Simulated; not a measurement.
# Simulated STM of Ni monolayer on Ti(0001), started ferromagnetic, part 4 of 5

Aim: Tersoff-Hamann images and vacuum spectra of Ni monolayer on Ti(0001), started ferromagnetic.

Plane-wave DFT, PBE, built-in PAW (the session's first sound run).

So far, work function, upper face (eV): step 2 (relaxing the slab, PBE) 4.19; step 3 (band densities for the images, PBE) 4.20; step 4 (another functional: hamiltonian.xc = "rpbe") 4.02.

### 5. Another functional: hamiltonian.xc = "r2scan"

This step: plane-wave DFT, r2SCAN, built-in PAW; Tersoff-Hamann images, but for the change named below.

The geometry is kept and the functional is r2SCAN; other changes against the main runs: but for the change named below files and cutoff 420 → 500.

input.yaml

```yaml
crystal:
  lattice:
    - [5.9, 0.0, 0.0]
    - [1.475, 2.5547749412, 0.0]
    - [0.0, 0.0, 26.0529895]
  atoms:
    - { symbol: Ti, position: [0.0, 0.0, 0.326258144] }
    - { symbol: Ti, position: [0.5, 0.0, 0.326258144] }
    - { symbol: Ti, position: [0.33333333, 0.66666667, 0.4161633735] }
    - { symbol: Ti, position: [0.83333333, 0.66666667, 0.4161633735] }
    - { symbol: Ti, position: [-3.05175e-05, -3.20271e-05, 0.5071830128] }
    - { symbol: Ti, position: [0.4999694825, -3.20271e-05, 0.5071830128] }
    - { symbol: Ti, position: [0.3332319, 0.6667707497, 0.5953927547] }
    - { symbol: Ti, position: [0.8332319, 0.6667707497, 0.5953927547] }
    - { symbol: Ni, position: [-0.0001056533, 6.87008e-05, 0.6640145562], spin: 3.0 }
    - { symbol: Ni, position: [0.4998943467, 6.87008e-05, 0.6640145562], spin: 3.0 }
magnetization:
  spin_polarized: true
kpoints:
  mp_grid: { grid: [12, 24, 1] }
hamiltonian:
  xc: r2scan
scf:
  occupations: { method: fermi_dirac, width: 0.05 }
  convergence: { dr2_threshold: 1.0e-09 }
  n_extra_bands: 22
efield:
  axis: 3
  dipole_correction: true
  ramp_position: 0.97
  ramp_width: 0.06
output:
  band_densities: [{ e_range: [-0.5, 0] }, { e_range: [0, 0.5] }]
  write_potential: true
  write_density: true
  volumetric_format: npy
```

Launch:

```bash
> dft run input.yaml --threads 8 --pin off --max-ram 12288MiB --backend cpu --events-out ev --progress --plain --runs-dir out
```

Numbers of over 12 decimals in the logs are rounded to 6 here.

The program printed:

```text
[...]
Crystal: 10 atoms, lattice volume = 392.701 Å³
Basis set: ecut = 500 eV, 10043 PW (Γ), exchange–correlation on 180×96×768 points (64 copies of the dense FFT grid, shifted against one another)
Bands: 88, of which v1, the nominal top of the filled ones, is band 66 counted from 1 (65 counted from 0)
Symmetry: 2 space group operations
k-points: 146 of 288 (time reversal used)
[...]
Starting moments: Σ|m| = 6 μB on 2 of 10 sites
[...]
SCF iter   1: F=—  HF=-31724.682491 eV  |F-HF|=—  |Δ(HF+E_count)|=         —  Δρ=2.91e-2 (↑2.91e-2 ↓2.86e-2)  dr2=1.38e2  dr2_τ=1.14e-1  dr2_m=6.46e-1  M=2.367 μB ∫|m|=3.646 μB  β_m=0.73  ethr=3.10e-3  p=0.000 e·Å  D=1.18e-7 V/Å  ΔV_dip=-0.00 eV  dr2_dipole=1.58e1  V_vac-E_F(+/−)=7.86/7.86 eV  ⟨swp⟩=8.8  Hψ=119886  notcnv=0  defer=2
[...]
SCF iter  57: F=-31721.996339 eV  HF=-31721.996339 eV  |F-HF|=7.71e-10  |Δ(HF+E_count)|=  3.71e-10  Δρ=1.22e-7 (↑1.22e-7 ↓1.11e-7)  dr2=6.62e-11  dr2_τ=2.28e-12  dr2_m=4.24e-11  M=1.208 μB ∫|m|=6.801 μB  ethr=1.00e-12  p=0.001 e·Å  D=6.39e-4 V/Å  ΔV_dip=-0.02 eV  dr2_dipole=2.26e-11  V_vac-E_F(+/−)=4.05/4.07 eV  ⟨swp⟩=12.9  Hψ=101478  notcnv=0
SCF 1 converged in 57 iterations: F = -31721.996339 eV  dr2 = 6.62e-11
[...]
SCF iter   4: F=—  HF=-31721.996339 eV  |F-HF|=—  |Δ(HF+E_count)|=   1.06e-8  Δρ=3.42e-7 (↑3.42e-7 ↓2.44e-7)  dr2=5.50e-9  dr2_τ=2.52e-11  dr2_m=1.45e-10  M=1.208 μB ∫|m|=6.801 μB  β_m=1.20  ethr=1.00e-12  p=0.001 e·Å  D=6.39e-4 V/Å  ΔV_dip=-0.02 eV  dr2_dipole=1.24e-9  V_vac-E_F(+/−)=4.05/4.07 eV  ⟨swp⟩=1.2  Hψ=72216  notcnv=0  κ⁻¹=4.0e-3(r=2)
[...]
WARN: The input density's exchange-correlation potential varies sharply where the density is thin. Do not read a vacuum level from v_tot or v_xc, or from such a field of the output density. On a cell that repeats whose density bears no net charge and no dipole along the vacuum's axis use v_es (v_loc + v_h of the components); under efield.dipole_correction with no amplitude use v_es + v_field, which holds any external [...]
this state was not tested for a lower state beside it, because the mixer in use, unlike msr1, does not test its closes by its own steps (another_mixer; see scf.mixing.algorithm and scf.lower_state_search)
SCF converged after 57 iterations
Magnetization: 1.2082 μB (66.6041 up, 65.3959 down)
Absolute magnetization: 6.8013 μB (∫|ρ↑−ρ↓|, with the PAW one-centre terms)
[...]
Per-site moments (μB) at R_I (Å): [(1.103608, 1.194628), (1.103608, 1.194628), (-0.403184, 1.194628), (-0.403184, 1.194628), (0.217355, 1.179850), (0.217355, 1.179850), (-0.264736, 1.018524), (-0.264736, 1.018524), (-0.473933, 1.018524), (-0.473933, 1.018524)]
Free energy (F): -31721.996339 eV
[...]
Internal energy: -31721.930976 eV  (E = F + TS)
E sigma→0 (E₀):  -31721.963658 eV
Entropy (-TS):   -0.065363 eV (-6.536 meV/atom)
Fermi energy:    3.425369 eV
Dipole field:    D = 0.000644 V/Å  (p = 0.001397 e·Å, saw-weighted, corrected)
Work function:   Φ+ = 4.0499 eV   Φ− = 4.0667 eV
[...]
--- Band table (eV; the first three rows and the last of 292) ---
  k-point 0 ↑: bands = [... 62 lower, 3.0903, 3.0940, 3.3303, 3.7490, 3.8677, 3.8678, 4.0680, 4.2595, ... 18 higher]
  k-point 1 ↑: bands = [... 62 lower, 3.0753, 3.1253, 3.2863, 3.7504, 3.8223, 3.8999, 4.0426, 4.1406, ... 18 higher]
  k-point 2 ↑: bands = [... 62 lower, 3.0262, 3.1636, 3.1763, 3.7039, 3.7353, 3.9500, 3.9695, 3.9946, ... 18 higher]
  k-point 145 ↓: bands = [... 62 lower, 2.9702, 2.9702, 3.0993, 3.0993, 3.6421, 3.6421, 3.7580, 3.7580, ... 18 higher]
--- Band densities, each state counted as filled ---
  window                                       electrons  max residual (eV)  cut levels
  e_range: [-0.5, 0]                 2.677083 + 2.482639             2.9e-6           0
  e_range: [0, 0.5]                  3.489583 + 2.468750             1.2e-4           0
```

It took 27 min on 8 threads of Arm Neoverse V2, shared host; peak memory 8.7 GiB.

This step gave:

- energy at zero smearing: -31721.9637 eV
- total moment: 1.208 μB
- work function, upper face: 4.050 eV
- dipole along the normal: 0.001397 e·Å
- decay constant at -0.5 V: 1.213 Å⁻¹
- decay constant at +0.5 V: 1.040 Å⁻¹

Tip height over the top atom over a1 and a2. Constant current at the density 7.539e-05 e/Å^3, sample bias -0.5 V.

Ten even steps from '_' (2.988 Å) to '@' (3.019 Å):
```
@@@@%%++--::..::==**%%@@@@%%**==::..::--**%%@@
@@@@%%**==::..::--++##@@@@%%**==::..::--++##@@
%%@@%%**==::..::--++##%%@@%%**++--::::::==**%%
##%%##**==--::..::==**##%%%%**++--::..::==++##
**####**==--::..::--++**####**++--::..::--==**
++****++==--::..::--==++****++==--::....::==++
==++++====::::....::--==++++++==--::....::--==
--======--::::....::::--======--::::......::--
::------::::::......::::--------::::......::::
::::::::::::..........::::::::::::::........::
................::::..................::::....
......__......::::::::......__......::::::::..
....______....::::::::....________..::::::::::
::..________..::------::..________..::------::
::..________..::--====--..________..::--====--
--::________..--==++====::..______..::====++==
==--..______..--==++++++--..______..::==++**++
++==::______..--++******==::..____..::==******
**++--..____..--++######++--..____..::==**####
##**==::____..--++##%%%%**==::..__..::++##%%%%
%%##++::..__..--++##%%@@##++--..__..::++##%%@@
@@%%**--......--++##@@@@%%**==::....::==##%%@@
@@%%##==::....--++##@@@@@@##++--....::==**%%@@
@@@@##++--....::==##@@@@@@%%++--::..::==**%%@@
```
Columns: a1 from 0 to 0.978; rows upwards: a2 from 0 to 0.958.

Tip height over the top atom over a1 and a2. Constant current at the density 6.061e-05 e/Å^3, sample bias -0.5 V, tip polarisation 0.4 along the up spin.

Ten even steps from '_' (2.985 Å) to '@' (3.028 Å):
```
@@@@##++--....::--**%%@@@@%%**--......--++##@@
@@@@%%**--..__..--++##@@@@%%**==::....::==##%%
%%%%##**--..__..::==**%%@@%%**==::..__::==**%%
##%%##**--::____..--++##%%##**==::____..--++##
**##**++--::____..::==**####**==::______::==**
++****++--::______::--++****++==::______..--==
==++++==--::______..::==++++++--::________::--
--======--..________..--======--::________..::
::------::..________..::------::::..______..::
..::::::::..__________..::::::::....________..
..............________..............________..
..............................................
....________..............________............
....________..::::::::....________....::::::::
::..________..::------::..________..::------::
--::..______..::--====--::..______..::--====--
==--..______..--==++++==--::______..::==++++==
++==::______..--++****++==::..____..--==******
**++--..____..--++**##**++--::____..--==**####
##**==::____..--++##%%##**==::..__..--++**%%%%
%%##++--..__..--++##%%%%##++--..__..::++##%%%%
@@%%**--......--++##@@@@%%**==::....::==**%%@@
@@%%**==::....::++##@@@@@@##++::....::==**%%@@
@@@@##++::....::==**%%@@@@%%++--....::--**%%@@
```
Columns: a1 from 0 to 0.978; rows upwards: a2 from 0 to 0.958.

Tip height over the top atom over a1 and a2. Constant current at the density 1.660e-04 e/Å^3, sample bias +0.5 V.

Values in Å, 12 rows by 16 columns, each cell a mean:
```
3.037 3.032 3.014 2.996 2.988 2.996 3.013 3.032 3.037 3.028 3.011 2.993 2.988 2.998 3.018 3.033
3.030 3.029 3.016 2.999 2.988 2.991 3.004 3.022 3.031 3.027 3.014 2.997 2.988 2.992 3.008 3.023
3.019 3.020 3.012 3.000 2.989 2.987 2.995 3.010 3.019 3.019 3.011 2.997 2.987 2.988 2.998 3.011
3.004 3.008 3.005 2.997 2.989 2.985 2.989 2.998 3.005 3.008 3.003 2.995 2.987 2.985 2.990 2.998
2.992 2.994 2.994 2.991 2.987 2.985 2.986 2.989 2.992 2.994 2.993 2.990 2.987 2.986 2.987 2.989
2.985 2.983 2.983 2.984 2.986 2.988 2.988 2.987 2.985 2.983 2.983 2.984 2.986 2.988 2.988 2.987
2.986 2.979 2.976 2.978 2.985 2.993 2.996 2.992 2.985 2.977 2.975 2.979 2.986 2.994 2.995 2.991
2.994 2.982 2.973 2.974 2.985 2.997 3.005 3.003 2.993 2.979 2.972 2.976 2.987 2.999 3.005 3.002
3.007 2.992 2.977 2.974 2.984 3.002 3.014 3.015 3.006 2.988 2.976 2.975 2.987 3.003 3.015 3.015
3.021 3.005 2.985 2.977 2.984 3.003 3.020 3.027 3.019 3.000 2.983 2.977 2.988 3.006 3.023 3.027
3.032 3.018 2.996 2.983 2.986 3.003 3.022 3.035 3.031 3.013 2.993 2.982 2.988 3.006 3.026 3.035
3.038 3.027 3.007 2.990 2.987 3.000 3.020 3.036 3.038 3.024 3.004 2.988 2.988 3.003 3.024 3.037
```
Columns: a1 from 0 to 0.978; rows upwards: a2 from 0 to 0.958.

Tip height over the top atom over a1 and a2. Constant current at the density 1.993e-04 e/Å^3, sample bias +0.5 V, tip polarisation 0.4 along the up spin.

Ten even steps from '0' (2.968 Å) to '9' (3.043 Å):
```
99864223468998643224689
99864322468998753223579
89864322357898753223578
88765322346788753223467
77765322245677653222356
66654322234566653222345
55554322224455543222234
44444322223444443222233
33333222222333333222223
22222222222222222222222
22222222222222222222222
21111122222211111222222
21000122333211001223332
21000123343210000123433
32000023444321000124443
42100023455431000134554
53100023566542000134565
64210023567653100135676
75310023577764200135777
86421023578875310135788
87531123579976421135789
98642123579987421135799
99753223579997532235799
99753223579998642224689
```
Columns: a1 from 0 to 0.978; rows upwards: a2 from 0 to 0.958.

Site moment by atom:

```
atom  site moment (μB)
 Ti1              1.10
 Ti2              1.10
 Ti3             -0.40
 Ti4             -0.40
 Ti5              0.22
 Ti6              0.22
 Ti7             -0.26
 Ti8             -0.26
 Ni9             -0.47
Ni10             -0.47
```

The work function comes to 4.05 eV, -0.15 eV from the first level.

(Continued in part 5 of 5.)

[Logs are printed without paths, hosts, clocks, repeated set-up lines and the standing remarks that a program may print on its own settings, such as how far it seeks lower states.]

[Hosts, paths, dates, database ids (printed as entryN), source tags and the programs' standing remarks are cut or masked in the printed files.]
